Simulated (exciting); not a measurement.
# Core excitons at the Ti K edge of TiO2 (Rutile)

How far do the exchange and direct terms reshape the Ti K edge of TiO2 (Rutile)?

Calculated with exciting sodium; X-ray absorption, core-level Bethe-Salpeter equation, exchange and statically screened direct term, Tamm-Dancoff, all-electron LAPW+lo PBE.

### 1. Starting point

Symmetry: P4_2/mnm, No. 136, tetragonal system. The conventional cell has a = 4.592 Å, b = 4.592 Å, c = 2.957 Å, α = 90.00°, β = 90.00°, γ = 90.00°. Nearest to Ti lie 6 O at 1.95 to 1.98 Å. O has 3 Ti at 1.95 to 1.98 Å nearest. Farther neighbours and most contacts between anions are not listed.

As a file:

```xyz
6
Lattice="4.5922 0.0000 0.0000 0.0000 4.5922 0.0000 0.0000 0.0000 2.9574" Properties=species:S:1:pos:R:3 pbc="T T T"
Ti    2.2961    2.2961    1.4787
Ti    0.0000    0.0000    0.0000
O     3.6965    0.8957    1.4787
O     3.1918    3.1918    0.0000
O     0.8957    3.6965    1.4787
O     1.4004    1.4004    0.0000
```

Differences between curves are given as r.m.s. difference over r.m.s. height.

### 2. The self-consistent potential

The species files are the program's own, with muffin-tin radii set in the input.

File input.xml:

```
<input>
  <title>TiO2</title>
  <structure speciespath="." autormt="false" epslat="1.0e-5">
    <crystal>
      <basevect>8.6780003079 0.0000000000 0.0000000000</basevect>
      <basevect>0.0000000000 8.6780003079 0.0000000000</basevect>
      <basevect>0.0000000000 0.0000000000 5.5886760399</basevect>
    </crystal>
    <species speciesfile="Ti.xml" rmt="2.069">
      <atom coord="0.5000000000 0.5000000000 0.5000000000"/>
      <atom coord="0.0000000000 0.0000000000 0.0000000000"/>
    </species>
    <species speciesfile="O.xml" rmt="1.500">
      <atom coord="0.8049600000 0.1950400000 0.5000000000"/>
      <atom coord="0.6950400000 0.6950400000 0.0000000000"/>
      <atom coord="0.1950400000 0.8049600000 0.5000000000"/>
      <atom coord="0.3049600000 0.3049600000 0.0000000000"/>
    </species>
  </structure>
  <groundstate do="fromscratch" xctype="GGA_PBE" ngridk="4 4 5" rgkmax="7" gmaxvr="14" nempty="8" swidth="0.001" maxscl="100" epsengy="1e-5"/>
</input>
```

On the command line:

```sh
$ OMP_NUM_THREADS=1 mpirun -n 4 exciting
```

Output:

```text
EXCITING SODIUM started
********************************************************************************
* Ground-state run starting from atomic densities                              *
********************************************************************************
+ Starting initialization                                                      +
 Lattice vectors (cartesian) :
      8.6780003079      0.0000000000      0.0000000000
      0.0000000000      8.6780003079      0.0000000000
      0.0000000000      0.0000000000      5.5886760399
 Reciprocal lattice vectors (cartesian) :
      0.7240360779      0.0000000000      0.0000000000
      0.0000000000      0.7240360779      0.0000000000
      0.0000000000      0.0000000000      1.1242708044
 Unit cell volume                           :     420.8702790566
 Brillouin zone volume                      :       0.5893745075
 Species :    1 (Ti)
     parameters loaded from                 :    Ti.xml
     name                                   :    titanium
     nuclear charge                         :     -22.00000000
     electronic charge                      :      22.00000000
     atomic mass                            :   87256.20311000
     muffin-tin radius                      :       2.06900000
     # of radial points in muffin-tin       :     350
     atomic positions (lattice) :
       1 :   0.00000000  0.00000000  0.00000000
       2 :   0.50000000  0.50000000  0.50000000
 Species :    2 (O)
     parameters loaded from                 :    O.xml
     name                                   :    oxygen
     nuclear charge                         :      -8.00000000
     electronic charge                      :       8.00000000
     atomic mass                            :   29165.12203000
     muffin-tin radius                      :       1.50000000
     # of radial points in muffin-tin       :     250
     atomic positions (lattice) :
       1 :   0.30496000  0.69504000  0.00000000
       2 :   0.19504000  0.19504000  0.50000000
       3 :   0.69504000  0.30496000  0.00000000
       4 :   0.80496000  0.80496000  0.50000000
 Total number of atoms per unit cell        :       6
 Spin treatment                             :    spin-unpolarised
 Number of Bravais lattice symmetries       :      16
 Number of crystal symmetries               :      16
 k-point grid                               :       4    4    5
 Total number of k-points                   :      18
 k-point set is reduced with crystal symmetries
 R^MT_min * |G+k|_max (rgkmax)              :       7.00000000
 Species with R^MT_min                      :       2 (O)
 Maximum |G+k| for APW functions            :       4.66666667
 Maximum |G| for potential and density      :      14.00000000
 G-vector grid sizes                        :      40    40    25
 Total number of G-vectors                  :   19457
 Maximum angular momentum used for
     APW functions                          :       8
     computing H and O matrix elements      :       8
     potential and density                  :       8
     inner part of muffin-tin               :       2
 Total nuclear charge                       :     -76.00000000
 Total electronic charge                    :      76.00000000
 Total core charge                          :      28.00000000
 Total valence charge                       :      48.00000000
 Number of empty states                     :       8
 Total number of valence states             :      33
 Maximum Hamiltonian size                   :     782
 Maximum number of plane-waves              :     740
 Total number of local-orbitals             :      42
 Exchange-correlation type                  :      20
     Perdew-Burke-Ernzerhof, Phys. Rev. Lett. 77, 3865 (1996)
     Generalised gradient approximation (GGA)
 Smearing scheme                            :    Gaussian
 Smearing width                             :       0.00100000
 Using multisecant Broyden potential mixing
+ Ending initialization                                                        +
********************************************************************************
* Groundstate module started                                                   *
********************************************************************************
 Output level for this task is set to normal
+ Self-consistent loop started                                                 +
 Density and potential initialised from atomic data
+ SCF iteration number :    1                                                  +
 Total energy                               :     -2004.48830462
 _______________________________________________________________
 Fermi energy                               :         0.21338157
 Kinetic energy                             :      2031.01208522
 Coulomb energy                             :     -3916.15693565
 Exchange energy                            :      -116.35541420
 Correlation energy                         :        -2.98804000
 DOS at Fermi energy (states/Ha/cell)       :         0.00000000
 Electron charges :
     core                                   :        28.00000000
     core leakage                           :         0.00000153
     valence                                :        48.00000000
     interstitial                           :         8.27666420
     charge in muffin-tin spheres :
                  atom     1    Ti          :        18.77369366
                  atom     2    Ti          :        18.77369366
                  atom     3     O          :         7.54398712
                  atom     4     O          :         7.54398712
                  atom     5     O          :         7.54398712
                  atom     6     O          :         7.54398712
     total charge in muffin-tins            :        67.72333580
     total charge                           :        76.00000000
 Estimated fundamental gap                  :         0.22666633
        valence-band maximum at    1      0.0000  0.0000  0.0000
     conduction-band minimum at    1      0.0000  0.0000  0.0000
[... further iterations ...]
| Convergence targets achieved. Performing final SCF iteration                 +
 Total energy                               :     -2009.04335972
 _______________________________________________________________
 Fermi energy                               :         0.24184788
 Kinetic energy                             :      2024.79402950
 Coulomb energy                             :     -3915.26162894
 Exchange energy                            :      -115.55755217
 Correlation energy                         :        -3.01820812
 DOS at Fermi energy (states/Ha/cell)       :         0.00000000
 Electron charges :
     core                                   :        28.00000000
     core leakage                           :         0.00000158
     valence                                :        48.00000000
     interstitial                           :         9.19445622
     charge in muffin-tin spheres :
                  atom     1    Ti          :        19.60475676
                  atom     2    Ti          :        19.60475676
                  atom     3     O          :         6.89900756
                  atom     4     O          :         6.89900756
                  atom     5     O          :         6.89900756
                  atom     6     O          :         6.89900756
     total charge in muffin-tins            :        66.80554378
     total charge                           :        76.00000000
 Estimated fundamental gap                  :         0.06955125
        valence-band maximum at    1      0.0000  0.0000  0.0000
     conduction-band minimum at    1      0.0000  0.0000  0.0000
+ Self-consistent loop stopped                                                 +
 STATE.OUT is written
********************************************************************************
* Groundstate module stopped                                                   *
********************************************************************************
 Total time spent (seconds)                 :        72.17
- CAUTION! Warnings have been written in file WARNING.OUT !                    -
| EXCITING SODIUM stopped                                                      =
```

Wall time 74 s (4 MPI ranks of Arm Neoverse V2, shared host).

The warnings file holds hints only, no warning.

The mesh shows a gap of 1.89 eV. Core levels (Dirac, from the valence top):

```csv
atom,level,energy (eV)
Ti,1s1/2,-4862.2
Ti,2s1/2,-531.7
Ti,2p1/2,-442.8
Ti,2p3/2,-437.0
O,1s1/2,-504.5
```

### 3. A richer basis for the empty states

Each species file gets more local orbitals, built from u and its energy derivative at 0.15 Ha and u at 0.9 Ha.

input.xml is that of step 2.

File SPECIES.xml, added lines:

```
<lo l="L">  <!-- L = 0, 1, 2 -->
  <wf matchingOrder="0" trialEnergy="0.1500" searchE="false"/>
  <wf matchingOrder="1" trialEnergy="0.1500" searchE="false"/>
  <wf matchingOrder="0" trialEnergy="0.9000" searchE="false"/>
</lo>
```

On the command line:

```sh
$ OMP_NUM_THREADS=1 mpirun -n 4 exciting
```

Output:

```text
EXCITING SODIUM started
********************************************************************************
* Ground-state run starting from atomic densities                              *
********************************************************************************
+ Starting initialization                                                      +
[... lattice and species ...]
 Spin treatment                             :    spin-unpolarised
 Number of Bravais lattice symmetries       :      16
[...]
+ Self-consistent loop stopped                                                 +
 STATE.OUT is written
********************************************************************************
* Groundstate module stopped                                                   *
********************************************************************************
 Total time spent (seconds)                 :        79.56
- CAUTION! Warnings have been written in file WARNING.OUT !                    -
| EXCITING SODIUM stopped                                                      =
[key lines of the parts left out:]
Total energy                               :     -2009.04595958
Fermi energy                               :         0.24260203
```

It took 81 s on 4 MPI ranks.

Against the first ground state the total energy moves by -12 meV an atom and the gap by 0.00 eV.

(Continued in part 2 of 3.)

[Banner, clock and machine lines of the logs are left out without a mark of their own.]

[Logs are printed without paths, hosts, clocks, repeated set-up lines and the standing remarks that a program may print on its own settings, such as how far it seeks lower states.]

[Hosts, paths, dates, database ids (printed as entryN), source tags and the programs' standing remarks are cut or masked in the printed files.]
